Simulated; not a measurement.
## I(V) of Au(111) + 2 layers Pd(111) / 5.0 Å vacuum / Au(111)

What do a few layers of another metal do to the tunnel current? Case: Au(111) + 2 layers Pd(111) / 5.0 Å vacuum / Au(111).

Program: an electronic-structure code. Level of theory: plane-wave DFT, PBE, PAW files; density and current solved under bias between two reservoirs (Landauer), atoms on ideal sites; PAW set soft_1. Results are calculated unless marked as measured.

### Step 1. Set-up

The cell holds 24 atoms: 22 Au and 2 Pd. Cell: a = 2.884 Å, b = 2.884 Å, c = 70.333 Å, α = 90.0°, β = 90.0°, γ = 120.0°. It derives from Au and Pd. Regions: left lead, 13 atoms (11 Au and 2 Pd); right lead, 11 atoms (11 Au). Vacuum lies along c.

### Step 2. The bias sweep

The density is solved on a 8×8 mesh with one point along the slab's normal, since vacuum closes the cell; the transmission takes a finer 18×18 mesh, because tunnelling weighs small parts of the zone. The current is taken at 300 K, and the energy step of 0.036 eV resolves that Fermi function; the density is filled with the wider smearing of 0.1 eV, which the coarser mesh needs. The outer part of each lead acts as a reservoir. Both signs of the bias are run because the two electrodes differ.

Input file input.yaml:

```yaml
crystal:
  lattice:
    - [2.8837582304, 0.0, 0.0]
    - [-1.4418791152, 2.4974078859, 0.0]
    - [0.0, 0.0, 70.3334002889]
  atoms:
    - { symbol: Au, position: [0.0, 0.0, 0.0995259716] }
    - { symbol: Au, position: [0.3333333333, 0.6666666667, 0.1330033625] }
    - { symbol: Au, position: [0.6666666667, 0.3333333333, 0.1664807534] }
    - { symbol: Au, position: [0.0, 0.0, 0.1999581443] }
    - { symbol: Au, position: [0.3333333333, 0.6666666667, 0.2334355352] }
    - { symbol: Au, position: [0.6666666667, 0.3333333333, 0.2669129261] }
    - { symbol: Au, position: [0.0, 0.0, 0.300390317] }
    - { symbol: Au, position: [0.3333333333, 0.6666666667, 0.333867708] }
    - { symbol: Au, position: [0.6666666667, 0.3333333333, 0.3673450989] }
    - { symbol: Au, position: [0.0, 0.0, 0.4008224898] }
    - { symbol: Au, position: [0.3333333333, 0.6666666667, 0.4342998807] }
    - { symbol: Pd, position: [0.6666666667, 0.3333333333, 0.4655624306] }
    - { symbol: Pd, position: [0.0, 0.0, 0.4946101396] }
    - { symbol: Au, position: [0.6666666667, 0.3333333333, 0.5657001193] }
    - { symbol: Au, position: [0.0, 0.0, 0.5991775102] }
    - { symbol: Au, position: [0.3333333333, 0.6666666667, 0.6326549011] }
    - { symbol: Au, position: [0.6666666667, 0.3333333333, 0.666132292] }
    - { symbol: Au, position: [0.0, 0.0, 0.699609683] }
    - { symbol: Au, position: [0.3333333333, 0.6666666667, 0.7330870739] }
    - { symbol: Au, position: [0.6666666667, 0.3333333333, 0.7665644648] }
    - { symbol: Au, position: [0.0, 0.0, 0.8000418557] }
    - { symbol: Au, position: [0.3333333333, 0.6666666667, 0.8335192466] }
    - { symbol: Au, position: [0.6666666667, 0.3333333333, 0.8669966375] }
    - { symbol: Au, position: [0.0, 0.0, 0.9004740284] }
kpoints:
  mp_grid: { grid: [8, 8, 1] }
hamiltonian:
  xc: pbe
  pseudopotentials: { kind: paw, paw: { folder: soft_1 } }
scf:
  occupations: { method: fermi_dirac, width: 0.1 }
  max_iter: 80
output:
  current_voltage:
    leads: [[4, 5], [17, 18]]
    bias: [0.5, -0.5, 1.0, -1.0]
    kmesh: [18, 18]
    de: 0.036
    electrode_ends: [12, 13]
  write_potential: true
  write_density: true
  volumetric_format: npy
  elf: true
```

Run with:

```sh
dft run input.yaml --threads 4 --pin off --max-ram 15360MiB --backend cpu --events-out ev --progress --plain --runs-dir out
```

Numbers of over 12 decimals in the logs are rounded to 6 here.

The program printed:

```text
Engine: dft, aarch64-unknown-linux-gnu
Pseudopotentials: kind: paw
Pseudopotential: Au, paw, valence charge 19, recommended cutoff 420 eV (normal), soft_1/Au.paw
Pseudopotential: Pd, paw, valence charge 18, recommended cutoff 420 eV (normal), soft_1/Pd.paw
Functional definition: PBE
  parameter kappa = 0.804
  parameter beta = 0.066725
  exchange = pbe_x(kappa = kappa, mu = beta*pi^2/3)
  correlation = pbe_c(beta = beta)
Crystal: 24 atoms, lattice volume = 506.536 Å³
Basis set: ecut = 420 eV, 9895 PW (Γ)
Bands: 273, of which v1, the nominal top of the filled ones, is band 227 counted from 1 (226 counted from 0)
Symmetry: 6 space group operations
Space group: P3m1 (ITA 156), of the structure as read, at distance tolerance 8.0e-5 Å
k-points: 10 of 64 (time reversal used)
Non-local potential: Au, projectors of the file, l = 0: 3, l = 1: 2, l = 2: 2, l = 3: 1
Non-local potential: Pd, projectors of the file, l = 0: 2, l = 1: 2, l = 2: 2, l = 3: 1
PAW form: soft (Blöchl's): semilocal exchange-correlation on the pseudo side does not see the compensation charge
PAW one-centre angular grid: Au, 590 points (default); XC on 64 Gauss nodes
PAW one-centre angular grid: Pd, 590 points (default); XC on 64 Gauss nodes
Initial wavefunctions: pseudopotential atomic-orbital guess
Functional: x = pbe(κ = 0.804, μ = 0.219515), c = pbe(β = 0.066725)
SCF iter   1: F=—  HF=-303279.935062 eV  |F-HF|=—  |Δ(HF+E_count)|=         —  Δρ=1.04e-1  dr2=1.01e3  ethr=3.10e-3  ⟨swp⟩=5.6  Hψ=9574  notcnv=0  defer=128
preconditioner: auto → LDOS  [metal: Δε(μ)=0.039 eV  Ē_g=9.813 eV  σ=0.100 eV  W_gap=0.10  n_scr=184 (ndim 8)  ℏωp=26.7 eV  f_vac=0.191  D(μ)=11.49/eV (n_scr^D=44)  β→1.0]
SCF iter   2: F=—  HF=-303277.862710 eV  |F-HF|=—  |Δ(HF+E_count)|=    2.07e0  Δρ=7.77e-2  dr2=3.24e1  ethr=3.10e-3  ⟨swp⟩=3.0  Hψ=6091  notcnv=0  defer=260
SCF iter   3: F=—  HF=-303270.440020 eV  |F-HF|=—  |Δ(HF+E_count)|=    7.42e0  Δρ=1.04e-2  dr2=2.31e1  ethr=3.10e-3  ⟨swp⟩=2.2  Hψ=5450  notcnv=0  defer=299
SCF iter   4: F=—  HF=-303270.138335 eV  |F-HF|=—  |Δ(HF+E_count)|=   3.02e-1  Δρ=4.69e-3  dr2=3.61e-1  ethr=3.10e-3  ⟨swp⟩=2.0  Hψ=3410  notcnv=0  defer=292
SCF iter   5: F=—  HF=-303270.133049 eV  |F-HF|=—  |Δ(HF+E_count)|=   5.29e-3  Δρ=1.71e-3  dr2=1.11e-1  ethr=7.95e-5  ⟨swp⟩=2.8  Hψ=4722  notcnv=0  defer=285
SCF iter   6: F=—  HF=-303270.133829 eV  |F-HF|=—  |Δ(HF+E_count)|=   7.80e-4  Δρ=6.67e-4  dr2=3.36e-2  ethr=2.45e-5  ⟨swp⟩=2.0  Hψ=3242  notcnv=0  defer=285
SCF iter   7: F=—  HF=-303270.134001 eV  |F-HF|=—  |Δ(HF+E_count)|=   1.72e-4  Δρ=1.79e-4  dr2=1.24e-3  ethr=7.41e-6  ⟨swp⟩=1.0  Hψ=2445  notcnv=0  defer=285
SCF iter   8: F=—  HF=-303270.134120 eV  |F-HF|=—  |Δ(HF+E_count)|=   1.18e-4  Δρ=1.02e-4  dr2=2.58e-4  ethr=2.72e-7  ⟨swp⟩=2.0  Hψ=3665  notcnv=0  defer=285
SCF iter   9: F=—  HF=-303270.134177 eV  |F-HF|=—  |Δ(HF+E_count)|=   5.71e-5  Δρ=3.84e-5  dr2=5.96e-5  ethr=5.69e-8  ⟨swp⟩=2.0  Hψ=3168  notcnv=0  defer=285
SCF iter  10: F=—  HF=-303270.134621 eV  |F-HF|=—  |Δ(HF+E_count)|=   4.44e-4  Δρ=3.34e-5  dr2=1.55e-5  ethr=1.31e-8  ⟨swp⟩=2.0  Hψ=3449  notcnv=0  defer=285
SCF iter  11: F=—  HF=-303270.134620 eV  |F-HF|=—  |Δ(HF+E_count)|=   7.37e-7  Δρ=1.14e-5  dr2=5.96e-6  ethr=3.41e-9  ⟨swp⟩=2.3  Hψ=3935  notcnv=0  defer=285
SCF iter  12: F=—  HF=-303270.134620 eV  |F-HF|=—  |Δ(HF+E_count)|=   2.00e-7  Δρ=6.52e-6  dr2=7.86e-7  ethr=1.31e-9  ⟨swp⟩=2.0  Hψ=3070  notcnv=0  defer=285
SCF iter  13: F=—  HF=-303270.134620 eV  |F-HF|=—  |Δ(HF+E_count)|=   1.48e-8  Δρ=3.93e-6  dr2=1.52e-7  ethr=1.73e-10  ⟨swp⟩=2.0  Hψ=3624  notcnv=0  defer=285
SCF iter  14: F=-303270.134620 eV  HF=-303270.134620 eV  |F-HF|=1.86e-8  |Δ(HF+E_count)|=   1.39e-8  Δρ=1.06e-6  dr2=2.33e-8  ethr=2.20e-11  ⟨swp⟩=13.8  Hψ=12524  notcnv=0
SCF 1 converged in 14 iterations: F = -303270.134620 eV  dr2 = 2.33e-8
  greatest PAW one-centre occupation: 1.000 electrons in one spin orbital (limit 2), on the Au atom at site 13 (counted from 0), in its partial waves of l = 0
bias +0 V, iteration  1: dr2 1.60e-1 eV, mean Fermi level 15.3309 eV
bias +0 V, iteration  2: dr2 1.72e-3 eV, mean Fermi level 15.3262 eV
bias +0 V, iteration  3: dr2 4.15e-4 eV, mean Fermi level 15.3317 eV
bias +0 V, iteration  4: dr2 3.02e-5 eV, mean Fermi level 15.3307 eV
bias +0 V, iteration  5: dr2 5.73e-6 eV, mean Fermi level 15.3311 eV
bias +0 V, iteration  6: dr2 7.80e-7 eV, mean Fermi level 15.3312 eV
bias +0 V, iteration  7: dr2 1.32e-7 eV, mean Fermi level 15.3313 eV
bias +0 V, iteration  8: dr2 4.37e-8 eV, mean Fermi level 15.3312 eV
bias +0.5 V, iteration  1: dr2 1.75e2 eV, mean Fermi level 15.2873 eV
bias +0.5 V, iteration  2: dr2 2.29e1 eV, mean Fermi level 15.2920 eV
bias +0.5 V, iteration  3: dr2 1.97e-1 eV, mean Fermi level 15.3115 eV
bias +0.5 V, iteration  4: dr2 6.29e-3 eV, mean Fermi level 15.3159 eV
bias +0.5 V, iteration  5: dr2 9.64e-4 eV, mean Fermi level 15.3158 eV
bias +0.5 V, iteration  6: dr2 6.44e-5 eV, mean Fermi level 15.3161 eV
bias +0.5 V, iteration  7: dr2 8.04e-6 eV, mean Fermi level 15.3161 eV
bias +0.5 V, iteration  8: dr2 1.74e-6 eV, mean Fermi level 15.3161 eV
bias +0.5 V, iteration  9: dr2 6.23e-7 eV, mean Fermi level 15.3161 eV
bias +0.5 V, iteration 10: dr2 1.30e-7 eV, mean Fermi level 15.3161 eV
bias +0.5 V, iteration 11: dr2 1.37e-8 eV, mean Fermi level 15.3161 eV
bias -0.5 V, iteration  1: dr2 6.02e-2 eV, mean Fermi level 15.3482 eV
bias -0.5 V, iteration  2: dr2 5.68e-3 eV, mean Fermi level 15.3469 eV
bias -0.5 V, iteration  3: dr2 4.26e-4 eV, mean Fermi level 15.3472 eV
bias -0.5 V, iteration  4: dr2 2.36e-5 eV, mean Fermi level 15.3473 eV
bias -0.5 V, iteration  5: dr2 6.68e-6 eV, mean Fermi level 15.3474 eV
bias -0.5 V, iteration  6: dr2 2.82e-7 eV, mean Fermi level 15.3474 eV
bias -0.5 V, iteration  7: dr2 2.16e-8 eV, mean Fermi level 15.3473 eV
bias +1 V, iteration  1: dr2 3.77e-1 eV, mean Fermi level 15.3039 eV
bias +1 V, iteration  2: dr2 5.21e-2 eV, mean Fermi level 15.3001 eV
bias +1 V, iteration  3: dr2 5.67e-3 eV, mean Fermi level 15.2984 eV
bias +1 V, iteration  4: dr2 1.47e-3 eV, mean Fermi level 15.2975 eV
bias +1 V, iteration  5: dr2 4.07e-4 eV, mean Fermi level 15.2976 eV
bias +1 V, iteration  6: dr2 1.54e-5 eV, mean Fermi level 15.2974 eV
bias +1 V, iteration  7: dr2 7.74e-6 eV, mean Fermi level 15.2974 eV
bias +1 V, iteration  8: dr2 4.72e-6 eV, mean Fermi level 15.2974 eV
bias +1 V, iteration  9: dr2 1.84e-6 eV, mean Fermi level 15.2973 eV
bias +1 V, iteration 10: dr2 1.96e-7 eV, mean Fermi level 15.2974 eV
bias +1 V, iteration 11: dr2 9.33e-9 eV, mean Fermi level 15.2973 eV
bias -1 V, iteration  1: dr2 3.91e-1 eV, mean Fermi level 15.3683 eV
bias -1 V, iteration  2: dr2 8.25e-1 eV, mean Fermi level 15.3541 eV
bias -1 V, iteration  3: dr2 2.93e-2 eV, mean Fermi level 15.3649 eV
bias -1 V, iteration  4: dr2 1.16e-3 eV, mean Fermi level 15.3634 eV
bias -1 V, iteration  5: dr2 5.15e-5 eV, mean Fermi level 15.3631 eV
bias -1 V, iteration  6: dr2 6.93e-5 eV, mean Fermi level 15.3636 eV
bias -1 V, iteration  7: dr2 4.75e-6 eV, mean Fermi level 15.3634 eV
bias -1 V, iteration  8: dr2 3.35e-6 eV, mean Fermi level 15.3634 eV
bias -1 V, iteration  9: dr2 1.24e-7 eV, mean Fermi level 15.3633 eV
bias -1 V, iteration 10: dr2 4.28e-8 eV, mean Fermi level 15.3633 eV
transmission: 132 of 1295 steps passed
transmission: 260 of 1295 steps passed
[...]
transmission: 1480 of 1480 steps passed
WARN: The output density's exchange-correlation potential varies sharply where the density is thin. Do not read a vacuum level from v_tot or v_xc, or from such a field of the output density. On a cell that repeats whose density bears no net charge and no dipole along the vacuum's axis use v_es (v_loc + v_h of the components); under efield.dipole_correction with no amplitude use v_es + v_field, which holds any externa [...]
SCF converged after 14 iterations
Free energy (F): -303270.134620 eV
Harris-Foulkes:  -303270.134620 eV  (|F-HF|=1.86e-8)
Internal energy: -303269.705568 eV  (E = F + TS)
E sigma→0 (E₀):  -303269.920094 eV
Entropy (-TS):   -0.429052 eV (-17.877 meV/atom)
Fermi energy:    15.323005 eV
--- Per-component energies (eV) ---
  E_band       = -7179.204852
  E_kinetic    = 13620.302244
  E_local      = -748472.586279  (includes V_loc(G=0)·N_el)
  E_nonlocal   = 2899.483610
  E_hartree    = 370224.839559
  E_xc         = -5015.466309
  E_vxc        = -6105.185265  (∫ρ·V_xc dr)
  E_paw        = -221718.709942  (= ΣΔE_a)
  E_vpaw       = -9570.944273  (= ΣTr[D̂ρ^β])
  E_aug_tail   = 0.037906  (compensation charges beyond the density's cutoff)
  E_ewald      = 285192.393644
  E_smearing   = -0.429052  (= −TS)
  E_closure    = 0.000000  (closes the sum)
  Σ components = -303270.134620   (vs F -303270.134620, Δ=0.00e0)
--- Band table (eV; the first three rows and the last of 10) ---
  k-point 0: bands = [... 223 lower, 13.2689, 13.2689, 13.2796, 13.2796, 13.3380, 13.3380, 13.3446, 13.3446, ... 42 higher]
  k-point 1: bands = [... 223 lower, 13.3352, 13.3663, 13.3744, 13.3883, 13.5169, 13.6078, 13.9081, 14.1683, ... 42 higher]
  k-point 2: bands = [... 223 lower, 13.4595, 13.6693, 13.8593, 13.9526, 14.0328, 14.4231, 14.4987, 14.6817, ... 42 higher]
  k-point 9: bands = [... 223 lower, 17.4485, 17.6747, 17.6927, 17.7413, 17.7655, 18.0816, 18.1127, 18.1596, ... 42 higher]
--- Current–voltage curve ---
  leads      : [4, 5] from 7.00 to 30.55 and [17, 18] from 39.79 to 63.33 Å, reservoirs outside 21.98 and 48.35
  electrodes : end at 34.79 and 39.79 Å
  density    : 295 bands, filled at a thermal energy of 1.000e-1 eV; current at 300 K
  bias (V)   current (A)   every other point   every other energy   edges, levels   drop (V)   electrons moved   misfit (meV)   iterations
        +0      0.0000e0            0.0000e0             0.0000e0        0.0000e0     +0.000            0.00e0           48.7   8
      +0.5     2.5021e-6           2.8934e-6            2.5036e-6      8.6809e-13     +0.479           7.22e-3           49.2   11
      -0.5    -1.3604e-6          -1.5862e-6           -1.3602e-6      3.3567e-13     -0.485          -7.82e-3           48.9   7
        +1     3.7816e-6           3.9020e-6            3.7997e-6      7.9603e-13     +0.948           1.28e-2           52.2   11
        -1    -2.4142e-6          -2.3801e-6           -2.4141e-6      5.9647e-13     -0.973          -1.57e-2           48.7   10
  At 0 V the conductance is 2.9697e-6 S, 4.1235e13 S/m².
```

Wall time 15 min (4 threads of Arm Neoverse V1, shared host); peak memory 3.8 GiB.

This step gave:

```yaml
free_energy: -303270.1346 eV
energy_at_zero_smearing: -303269.9201 eV
fermi_energy: 15.32 eV
conductance_at_0_v: 4.12e13 S/m²
conductance_at_0_v_per_cell: 0.03833 G₀
current_at_0p5_v: 2.50e-6 A
voltage_drop_at_0p5_v: 0.4786 V
current_at_minus_0p5_v: -1.36e-6 A
voltage_drop_at_minus_0p5_v: -0.4845 V
current_at_1_v: 3.78e-6 A
voltage_drop_at_1_v: 0.9484 V
current_at_minus_1_v: -2.41e-6 A
voltage_drop_at_minus_1_v: -0.9734 V
cell_area: 7.202 Å²
i_v_at_the_lowest_positive_bias_per_cell: 0.06459 G₀
```

Cell area 7.202 Å². The current through one cell, I by bias:

```
bias (V)  current through one cell, I (μA)
  -1.000                             -2.41
  -0.500                             -1.36
   0.000                                 0
   0.500                              2.50
   1.000                              3.78
```

Curves for up to five of the biases; the window between the two Fermi levels is ±V/2. The transmission per spin, zone mean by energy, zero at the mean Fermi level; read off at these points:

| energy (eV) | 0 V | 0.5 V | -0.5 V | 1 V | -1 V |
| --- | --- | --- | --- | --- | --- |
| -0.792 | - | - | - | 0.0321 | 0.0820 |
| -0.720 | - | - | - | 0.0228 | 0.0555 |
| -0.648 | - | - | - | 0.0185 | 0.0299 |
| -0.540 | - | 0.0251 | 0.0893 | 0.0174 | 0.0291 |
| -0.468 | - | 0.0361 | 0.0575 | 0.0225 | 0.0317 |
| -0.396 | - | 0.0436 | 0.0341 | 0.0265 | 0.0327 |
| -0.324 | - | 0.0544 | 0.0307 | 0.0284 | 0.0330 |
| -0.252 | 0.0709 | 0.0712 | 0.0344 | 0.0352 | 0.0327 |
| -0.144 | 0.0389 | 0.0963 | 0.0362 | 0.0525 | 0.0306 |
| -0.072 | 0.0350 | 0.0901 | 0.0365 | 0.0595 | 0.0311 |
| 0.000 | 0.0389 | 0.0751 | 0.0360 | 0.0693 | 0.0310 |
| 0.072 | 0.0398 | 0.0493 | 0.0337 | 0.0813 | 0.0289 |
| 0.144 | 0.0400 | 0.0312 | 0.0345 | 0.0822 | 0.0295 |
| 0.252 | 0.0385 | 0.0343 | 0.0345 | 0.0576 | 0.0305 |
| 0.324 | - | 0.0310 | 0.0323 | 0.0454 | 0.0311 |
| 0.396 | - | 0.0331 | 0.0331 | 0.0268 | 0.0316 |
| 0.468 | - | 0.0351 | 0.0339 | 0.0324 | 0.0321 |
| 0.540 | - | 0.0371 | 0.0346 | 0.0352 | 0.0325 |
| 0.648 | - | - | - | 0.0387 | 0.0325 |
| 0.720 | - | - | - | 0.0397 | 0.0312 |
| 0.792 | - | - | - | 0.0311 | 0.0292 |

The open channels of the leads at 0 V, zone mean by energy, zero at the Fermi level:

```
energy (eV)  channels left  channels right
     -0.288          0.769           0.769
     -0.252          0.806           0.806
     -0.216          0.806           0.806
     -0.180          0.806           0.806
     -0.144          0.806           0.806
     -0.108          0.806           0.806
     -0.072          0.806           0.806
     -0.036          0.806           0.806
      0.000          0.806           0.806
      0.036          0.806           0.806
      0.072          0.806           0.806
      0.108          0.806           0.806
      0.144          0.806           0.806
      0.180          0.806           0.806
      0.216          0.806           0.806
      0.252          0.806           0.806
      0.288          0.806           0.787
```

The Hartree potential energy less that at 0 V, planar mean by z:

| z (Å) | 0.5 V (eV) | -0.5 V (eV) | 1 V (eV) | -1 V (eV) |
| --- | --- | --- | --- | --- |
| 0 | -0.0185 | 0.0117 | -0.0352 | 0.0253 |
| 5 | 0.205 | -0.209 | 0.409 | -0.415 |
| 10 | 0.234 | -0.232 | 0.464 | -0.466 |
| 15 | 0.229 | -0.230 | 0.453 | -0.460 |
| 20 | 0.223 | -0.224 | 0.440 | -0.451 |
| 25 | 0.226 | -0.225 | 0.446 | -0.454 |
| 30 | 0.222 | -0.226 | 0.437 | -0.454 |
| 35 | 0.228 | -0.233 | 0.451 | -0.467 |
| 40 | -0.246 | 0.253 | -0.477 | 0.506 |
| 45 | -0.255 | 0.260 | -0.506 | 0.520 |
| 50 | -0.253 | 0.258 | -0.506 | 0.518 |
| 55 | -0.258 | 0.261 | -0.517 | 0.523 |
| 60 | -0.262 | 0.264 | -0.527 | 0.528 |
| 65 | -0.249 | 0.247 | -0.495 | 0.493 |
| 70 | -0.0336 | 0.0269 | -0.0654 | 0.0555 |

ELF in the ca plane at fractional y = 1.000, with atoms of Au and Pd within 0.2 Å of it. It is the smooth field of the valence electrons, not physical close to the nuclei.

Ten even steps from '0' (0.01) to '9' (0.75), each cell a mean:
```
22111222224688642222211122224543552100000122
32222333223566532233322222223455531100001223
43223444322344322344432234322233321100001234
54323555322222222355432245422222221000001234
54223454322233222345432244422222221000001234
33222343223455432234322223222345421100001233
22112222224677642222221122223554542100001122
21111222225799752222211122224532552100000122
```
Columns run along c (16.0 Å, from fractional 0.34 to 0.56 of the cell), rows up along a (2.9 Å). Atoms in or near the plane, at fractional coordinates: Au at (0.40, 0.00), Pd at (0.49, 0.00).

(Continued in part 2 of 2.)

[Logs are printed without paths, hosts, clocks, repeated set-up lines and the standing remarks that a program may print on its own settings, such as how far it seeks lower states.]

[Hosts, paths, dates, database ids (printed as entryN), source tags and the programs' standing remarks are cut or masked in the printed files.]
